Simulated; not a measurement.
# Generalised stacking fault on (110) of a KCl-RbCl solid solution (80 atoms) in motion, part 2 of 2

Aim: follow generalised stacking fault on (110) of a KCl-RbCl solid solution (80 atoms) for a short time with forces from DFT, then look at structure and electrons in the last frame.

Kohn-Sham DFT, revPBE, PAW (set soft_2), plane waves.

The cell: 13 Rb, 40 Cl and 27 K. The host structure and its lattice constant were typed by rule, without a check against the phase diagram.

So far. Step 2 (Dynamics started at 900 K): Over the second half of 96 fs the temperature averages 550 K, rising from about 512 to 616 K (means over the first and last quarter of that half). From first frame to last Cl has the largest mean square displacement, 0.12 Å² at the end; the farthest move is 0.65 Å. The mean temperature of 550 K lies well off the 900 K of the input, so the thermostat hasn't yet brought the run to equilibrium.

## 3. Distances and neighbours late in the run

The g(r) is a mean over the second half; what follows it is taken at the last frame.

Density 3.00 g/cm³, 24.80 Å³ an atom.

Mean of 14 frames. g(r), total and by pair (bins of 0.2 Å):

```
r (Å)  total  Cl-Cl  Cl-K  Cl-Rb   K-K  K-Rb  Rb-Rb
 2.60   0.06   0.00  0.19   0.00  0.00  0.00   0.00
 2.80   0.71   0.00  1.91   0.41  0.00  0.00   0.00
 3.00   2.61   0.00  5.76   4.06  0.00  0.03   0.00
 3.20   2.76   0.35  4.48   6.43  0.33  0.46   0.90
 3.40   2.20   1.62  2.54   3.26  1.50  2.01   0.56
 3.60   1.88   3.07  0.69   0.77  3.12  3.15   1.95
 3.80   1.27   2.54  0.04   0.08  2.20  2.48   3.37
 4.00   0.42   0.74  0.08   0.03  0.90  0.84   0.42
 4.20   0.18   0.31  0.07   0.06  0.33  0.07   0.90
 4.40   0.12   0.22  0.02   0.08  0.32  0.10   0.00
 4.60   0.20   0.43  0.02   0.00  0.28  0.50   0.00
 4.80   0.53   1.11  0.07   0.02  0.88  1.02   0.60
 5.00   1.07   1.96  0.03   0.04  2.23  2.27   2.07
 5.20   1.26   2.46  0.06   0.00  2.49  2.74   1.83
 5.40   0.93   1.67  0.16   0.14  1.43  1.81   2.79
 5.60   0.69   0.70  0.68   0.86  0.71  0.43   0.67
 5.80   1.40   0.39  2.45   2.35  0.50  0.35   0.20
 6.00   2.10   0.62  3.62   3.75  0.47  0.57   0.00
 6.20   2.16   1.08  3.20   3.21  0.94  1.59   0.28
 6.40   1.42   1.13  1.61   1.67  1.08  1.60   0.70
 6.60   0.59   0.71  0.47   0.44  0.55  0.99   0.39
 6.80   0.20   0.30  0.18   0.15  0.17  0.20   0.00
 7.00   0.21   0.23  0.17   0.15  0.37  0.24   0.27
 7.20   0.32   0.45  0.23   0.12  0.47  0.41   0.49
 7.40   0.81   1.31  0.37   0.29  1.52  0.58   2.93
 7.60   0.68   0.45  0.89   0.90  0.54  0.46   0.37
 7.80   1.20   0.81  1.57   1.66  0.92  0.64   0.94
```

Bonds by pair of elements; cutoffs follow the first minimum of g(r), held within bounds set by covalent radii, and pairs that aren't listed don't count as bonded:

```
pair A-B  cutoff (Å)  bonds  mean length (Å)  spread (Å)  shortest (Å)  B about A  A about B
    Cl-K        3.88    209             3.16       0.218          2.66       5.22       7.74
   Cl-Rb        3.98    102             3.23       0.188          2.83       2.55       7.85
```

How many atoms have how many bonded neighbours:

```
element  mean  7   8
     Cl  7.78  9  31
      K  7.74  7  20
     Rb  7.85  2  11
```

Bond angles (no mean is given where the spread exceeds 20°):

```
   angle  count  mean (°)  spread (°)
 Cl-K-Cl    707         -           -
 K-Cl-Rb    500         -           -
  K-Cl-K    458         -           -
Cl-Rb-Cl    350         -           -
Rb-Cl-Rb     99         -           -
```

Bond length by coordination (bonds to H left out):

```
element  coordination  atoms  mean bond length (Å)
     Cl             7      9                  3.17
     Cl             8     31                  3.18
      K             7      7                  3.13
      K             8     20                  3.16
     Rb             7      2                  3.23
     Rb             8     11                  3.23
```

For some of the pairs, g(r) has its first main peak near 3.67 Å (Cl-Cl), 3.03 Å (Cl-K), 3.21 Å (Cl-Rb), 3.63 Å (K-K) and 3.57 Å (K-Rb). With the cutoffs above, 78 % of Cl atoms have 8, 74 % of K atoms have 8 and 85 % of Rb atoms have 8 bonded neighbours.

## 4. Single point at the last frame

The last frame is solved once more, with the analyses that the dynamics left out.

Input file input.yaml:

```yaml
crystal:
  lattice:
    - [7.3394, 0.0, 0.0]
    - [0.0, 10.37948, 0.0]
    - [2.44644, 0.0, 26.0487]
  atoms:
    - { symbol: Rb, position: [0.67296, 0.02146, 0.98152] }
    - { symbol: Cl, position: [0.24643, 0.99619, 0.10401] }
    - { symbol: K, position: [0.15022, 0.99852, 0.99156] }
    - { symbol: Cl, position: [0.73998, 0.97715, 0.10929] }
    [... 70 atom lines left out ...]
    - { symbol: K, position: [0.20172, 0.25904, 0.89468] }
    - { symbol: Cl, position: [0.43767, 0.26261, 0.98546] }
    - { symbol: K, position: [0.71916, 0.7247, 0.90514] }
    - { symbol: Cl, position: [0.92501, 0.73957, 0.9923] }
    - { symbol: Rb, position: [0.20957, 0.74178, 0.89176] }
    - { symbol: Cl, position: [0.42238, 0.77622, 0.99814] }
kpoints:
  mp_grid: { grid: [2, 1, 1] }
hamiltonian:
  xc: revpbe
scf:
  occupations: { method: fermi_dirac, width: 0.05 }
output:
  forces: true
  stress: true
  populations: intrinsic
  dos:
    method: { smearing: { sigma: 0.1 } }
    de: 0.1
    projected: { site_lists: { Cl: [Cl], K: [K], Rb: [Rb] } }
  eigenvalues: true
  write_density: true
  write_potential: true
  volumetric_format: npy
  elf: true
```

Run with:

```bash
> dft run input.yaml --threads 8 --pin off --max-ram 15872MiB --backend cpu --events-out ev --progress --plain --runs-dir out
```

Numbers of over 12 decimals in the logs are rounded to 6 here.

Log:

```text
[...]
Crystal: 80 atoms, lattice volume = 1984.368 Å³
Basis set: ecut = 420 eV, 38795 PW (Γ), exchange–correlation on 100×144×360 points (8 copies of the dense FFT grid, shifted against one another)
Bands: 400, of which v1, the nominal top of the filled ones, is band 320 counted from 1 (319 counted from 0)
Symmetry: 1 space group operations
[...]
k-points: 2
[...]
SCF iter   1: F=—  HF=-127562.324550 eV  |F-HF|=—  |Δ(HF+E_count)|=         —  Δρ=2.22e-3  dr2=1.07e-1  ethr=1.77e-3  ⟨swp⟩=10.5  Hψ=4425  notcnv=0  defer=55
[...]
SCF iter   7: F=-127562.318597 eV  HF=-127562.318597 eV  |F-HF|=1.88e-8  |Δ(HF+E_count)|=   7.16e-7  Δρ=9.46e-7  dr2=1.93e-8  ethr=1.56e-11  ⟨swp⟩=19.5  Hψ=7076  notcnv=0
SCF 1 converged in 7 iterations: F = -127562.318597 eV  dr2 = 1.93e-8
[...]
SCF converged after 7 iterations
Free energy (F): -127562.318597 eV
[...]
Internal energy: -127562.318597 eV  (E = F + TS)
E sigma→0 (E₀):  -127562.318597 eV
Fermi energy:    6.790567 eV
[...]
--- Forces (eV/Å), atoms counted from 1 ---
  atom   1  Rb     0.11180647    -0.22296383     1.15600784
  atom   2  Cl    -0.30724748    -0.17515699    -0.21504948
  atom   3  K      0.22543380     0.11324402     0.21967021
  atom   4  Cl     0.00164066    -0.04101434    -1.03151309
  atom   5  K     -0.14292208    -0.67864803     0.18822676
  atom   6  Cl     0.27216069    -0.08327257     0.25514398
  atom   7  K     -0.35546683    -0.21788865     0.20837315
  atom   8  Cl    -0.47833953    -0.06385994    -0.47575958
  atom   9  K      0.22375715     0.48840863    -0.45073372
  atom  10  Cl     0.02140046    -0.36439754     0.13812988
  atom  11  Rb    -0.15158329    -0.38950016     0.13426404
  atom  12  Cl     0.13212455    -0.08427081    -0.33031584
  atom  13  K     -0.17416464    -0.03583741    -0.34393937
  atom  14  Cl     0.96691343     0.19380774     0.86638096
[...]
atom  79  Rb     0.37889397     0.31786872     0.24968344
  atom  80  Cl     0.08857681    -0.39097876     0.07010778
  max |Σ_I F_I| component: 5.88e-5 eV/Å
--- Stress (GPa, compression-positive) ---
        8.471190       0.155279       0.213670
        0.155279       8.276990      -0.094138
        0.213670      -0.094138       8.635932
  P = ⅓ Tr σ = 8.4614 GPa (84.614 kbar)
--- Band table (eV) ---
[...]
--- intrinsic populations: 80 sites ---
  site symbol       q [e]
     0     Rb      8.1852
     1     Cl      7.7802
     2      K      8.2303
[...]
79     Cl      7.7792
  spilling = 0.000000 (of n_electrons = 640.000000)
```

Run time: 39 s. Hardware: 8 threads of Arm Neoverse V2, shared host; peak memory 6.8 GiB; 5 min of CPU time.

Read from the output:

| Item | Value |
| --- | --- |
| free energy | -127562.3186 eV |
| free energy per atom | -1594.5290 eV/atom |
| SCF cycles | 7 |
| pressure | 8.461 GPa |
| r.m.s. force component | 0.4429 eV/Å |
| longest force | 1.415 eV/Å |
| Fermi energy | 6.791 eV |
| gap (highest filled to lowest empty level) | 5.366 eV |

Neighbours are counted within 3.88 Å (Cl-K), 3.98 Å (Cl-Rb), the cutoffs taken from the dynamics.

Length of the force by element and coordination:

```
element  coordination  atoms  mean length of the force (eV/Å)  spread  least   most
     Cl           all     40                            0.718   0.294  0.222   1.34
     Cl             7      9                            0.638   0.244  0.343   1.03
     Cl             8     31                            0.741   0.304  0.222   1.34
      K           all     27                            0.653   0.283  0.289   1.42
      K             7      7                            0.582   0.140  0.335  0.740
      K             8     20                            0.677   0.314  0.289   1.42
     Rb           all     13                            0.790   0.306  0.281   1.18
     Rb             7      2                            0.811   0.372  0.439   1.18
     Rb             8     11                            0.786   0.292  0.281   1.16
```

Intrinsic-atomic-orbital charges by element and coordination:

```
element  coordination  atoms  mean charge (e)  spread   least    most
     Cl           all     40           -0.784  0.0033  -0.790  -0.778
     Cl             7      9           -0.783  0.0035  -0.788  -0.778
     Cl             8     31           -0.784  0.0031  -0.790  -0.778
      K           all     27            0.771  0.0058   0.761   0.786
      K             7      7            0.776  0.0062   0.767   0.786
      K             8     20            0.769  0.0046   0.761   0.778
     Rb           all     13            0.811  0.0062   0.795   0.819
     Rb             7      2            0.814   0.001   0.813   0.815
     Rb             8     11            0.810  0.0066   0.795   0.819
```

States in the cell by windows of 1 eV, zero at the Fermi level; the larger projections on atomic orbitals stand beside the total:

```
from (eV)  to (eV)  total   Cl p   K s
      -10       -6    0.0    0.0   0.0
       -6       -5    6.8    6.0   0.4
       -5       -4  106.7  100.5   2.0
       -4       -3  111.4  107.8   0.6
       -3       -2   15.1   14.8   0.0
       -2        2    0.0    0.0   0.0
        2        3    1.3    0.0   0.6
        3        4   22.7    0.5   5.0
        4        5   72.9    1.5  11.0
```

Between -26 and -10 eV lie 320 more states.

The stored curve holds about 560 of the 640 electrons; the rest, give or take the few that broadening carries across the Fermi level, lie in deeper levels below its range.

The levels nearest the highest filled one (over half full), pooled over k-points and spins:

```
level less the highest filled one (eV)  occupation
                                -0.129           2
                               -0.0907           2
                               -0.0895           2
                               -0.0648           2
                               -0.0377           2
                                     0           2
                                  5.37           0
                                  5.76           0
                                  6.00           0
                                  6.02           0
                                  6.08           0
                                  6.13           0
```

ELF in the ca plane at fractional y = 0.252, with atoms of Cl and Rb and K within 0.2 Å of it. It is the smooth field of the valence electrons, not physical close to the nuclei.

Ten even steps from '0' (0.01) to '9' (0.87), each cell a mean:
```
99996001220038999613899983147740169999971012
99996000000059989930478731499995027899730378
89983024542049989950022202897898202455302899
46630268997216999940000003993389500000005985
01101599999612688510133202896699500111005971
00002899679940022002688841499998202677513895
53102898459961000016999984148984016999951599
99620699889961000027998998301320048999994147
99961279999830011017995699600000169975897201
35982036888510366414997899400000069986898300
24994001233103899941699997115641038999998200
88982000000005998982278873169995004899985003
99850145531005997994013420499998300356651038
66301699986203899983000000599799400000100179
00004999999500489841244310399999301321000179
00016997699820023203799861059995126887520059
00016995489830000027999995014541169999961026
33202899899720000059987998200000389989983001
88740499999500121049975898300000599737995000
99983047875104886117998996101000389868984000
```
Columns run along c (16.0 Å, from fractional 0.09 to 0.70 of the cell), rows up along a (7.3 Å). Atoms in or near the plane, at fractional coordinates: Cl at (0.20, 0.17), Rb at (0.10, 0.48), Cl at (0.21, 0.67), K at (0.30, 0.89), K at (0.32, 0.37), Cl at (0.40, 0.56), Rb at (0.49, 0.80), Cl at (0.59, 0.05), K at (0.50, 0.31), Cl at (0.61, 0.54), Rb at (0.70, 0.76).

Valence density in the ca plane at fractional y = 0.252, with atoms of Cl and Rb and K within 0.2 Å of it. It is the smooth field of the valence electrons, not physical close to the nuclei.

Values in e/Å³, 11 rows by 16 columns, each cell a mean:
```
1.2 0.1 1.7 2.4 0.1 0.1 0.1 1.9 1.9 0.2 0.6 0.2 0.5 0.3 0.2 0.9
0.6 0.1 0.5 0.9 0.1 0.2 0.1 2.0 2.4 0.1 0.1 0.2 1.6 1.4 0.1 0.1
0.1 0.0 0.0 0.1 0.3 1.3 0.5 0.4 0.5 0.1 0.1 0.1 1.5 1.5 0.1 0.1
0.0 0.0 0.1 0.1 0.5 1.1 0.9 0.1 0.0 0.2 0.9 0.4 0.4 0.5 0.1 0.6
0.2 0.2 1.3 0.5 0.2 1.2 0.5 0.0 0.1 0.4 1.3 1.0 0.1 0.0 0.1 1.2
0.9 0.4 1.8 1.2 0.1 0.2 0.1 0.3 0.9 0.3 1.3 0.8 0.1 0.1 0.1 1.1
1.0 0.2 1.4 0.8 0.1 0.1 0.0 1.0 3.5 0.5 0.3 0.2 1.2 1.4 0.1 0.3
0.3 0.0 0.2 0.1 0.3 0.6 0.1 0.5 2.4 0.3 0.1 0.1 2.2 2.8 0.1 0.1
0.1 0.0 0.0 0.0 0.9 1.3 0.4 0.1 0.2 0.2 0.5 0.1 0.7 1.0 0.1 0.3
0.2 0.0 0.1 0.1 0.7 1.4 0.4 0.0 0.0 0.6 1.5 0.5 0.1 0.1 0.3 1.4
1.0 0.1 0.9 1.0 0.2 0.5 0.1 0.2 0.2 0.5 1.5 0.6 0.1 0.0 0.4 1.2
```
Columns run along c (16.0 Å, from fractional 0.00 to 0.61 of the cell), rows up along a (7.3 Å). Atoms in or near the plane, at fractional coordinates: Cl at (0.20, 0.17), Rb at (0.10, 0.48), Cl at (0.21, 0.67), K at (0.30, 0.89), K at (0.32, 0.37), Cl at (0.40, 0.56), Rb at (0.49, 0.80), Cl at (0.59, 0.05), K at (0.50, 0.31), Cl at (0.61, 0.54).

Mean intrinsic-atomic-orbital charges: Cl -0.78, K +0.77, Rb +0.81 e.

The surroundings of K5, picked at random, nearest first, numbered as they follow in the input and with coordinates relative to it.

```
atom      x      y      z  distance (Å)  bonds  intrinsic-atomic-orbital charge (e)     Fx     Fy  Fz (eV/Å)
  K5   0.00   0.00   0.00          0.00      7                                 0.79  -0.14  -0.68       0.19
Cl78   1.72   2.23  -0.27          2.83      7                                -0.78   0.39   0.42       0.47
Cl70   1.69  -0.38  -2.57          3.10      8                                -0.79   0.53   0.57      -0.47
 Cl8   0.57  -0.28   3.03          3.10      7                                -0.78  -0.48  -0.06      -0.48
Cl72  -1.65  -0.20  -2.72          3.19      8                                -0.79  -0.61   0.13      -0.02
Cl80  -1.95   2.61  -0.12          3.26      7                                -0.78   0.09  -0.39       0.07
 K77   0.00   2.08  -2.54          3.28      8                                 0.76  -0.21   0.85      -0.57
Cl76  -1.87  -2.72  -0.45          3.33      7                                -0.78   0.03   0.18       0.29
Cl74   2.04  -2.63  -0.22          3.34      7                                -0.78  -0.49  -0.36       0.55
  K7  -3.46  -0.05  -0.44          3.48      7                                 0.77  -0.36  -0.22       0.21
```

The column of bonds counts only the pairs Cl-K within 3.88 Å, Cl-Rb within 3.98 Å; other neighbours, such as metal atoms beside each other in a compound, aren't counted, and periodic images can show an atom twice.

## 5. A run with a doubtful setting

The input is spoilt on purpose; the run shows how that looks.

input.yaml, the sections that differ from step 4:

```yaml
scf:
  occupations: { method: fermi_dirac, width: 0.05 }
  max_iter: many
output:
  forces: true
# crystal, kpoints, hamiltonian: as in step 4
```

Log:

```text
Error: YAML parse error: error: line 93 column 13: invalid u64
  --> <input>:93:13
   |
91 | scf:
92 |   occupations: { method: fermi_dirac, width: 0.05 }
93 |   max_iter: many
   |             ^ invalid u64
94 | output:
95 |   forces: true
   |
```

It took 0.01 s on 8 threads; peak memory 0.15 GiB.

The input was rejected at the start.

The program's message: “Error: YAML parse error: error: line 93 column 13: invalid u64”

The fault in the input: a value that the key doesn't take.

## 6. Summary of results

```json
{"mean temperature, second half": "550.4 K", "temperature swing, second half": "45.03 K", "mean pressure, second half": "9.189 GPa", "free energy per atom": "-1594.5290 eV/atom", "density": "3 g/cm³", "pressure": "8.461 GPa", "r.m.s. force component": "0.4429 eV/Å", "gap (highest filled to lowest empty level)": "5.366 eV", "wall time of the 2 DFT runs": "5.7 min"}
```

In words: Over the second half of 96 fs the temperature averages 550 K, rising from about 512 to 616 K (means over the first and last quarter of that half). The mean temperature of 550 K lies well off the 900 K of the input, so the thermostat hasn't yet brought the run to equilibrium. The count of bonds goes from 312 in the first frame to 311 in the last, by one set of cutoffs: 1 pairs passed out of them and 0 came within. The run spans 0.10 ps, too short for its means to be equilibrium values. With the cutoffs above, 78 % of Cl atoms have 8, 74 % of K atoms have 8 and 85 % of Rb atoms have 8 bonded neighbours. The highest filled and lowest empty levels differ by 5.37 eV on the run's k-points; the mesh holds the band edges only if they fold onto it, so the gap at this level can be narrower or closed, while semilocal functionals tend to narrow gaps against experiment.

Caveats: The dynamics ran on a 1×1×1 mesh and the single point on 2×1×1, so their forces and energies differ by that too. The pressure of 8.5 GPa is that of one thermal frame at a volume set beforehand, without the kinetic term.

[Logs are printed without paths, hosts, clocks, repeated set-up lines and the standing remarks that a program may print on its own settings, such as how far it seeks lower states.]

[Hosts, paths, dates, database ids (printed as entryN), source tags and the programs' standing remarks are cut or masked in the printed files.]
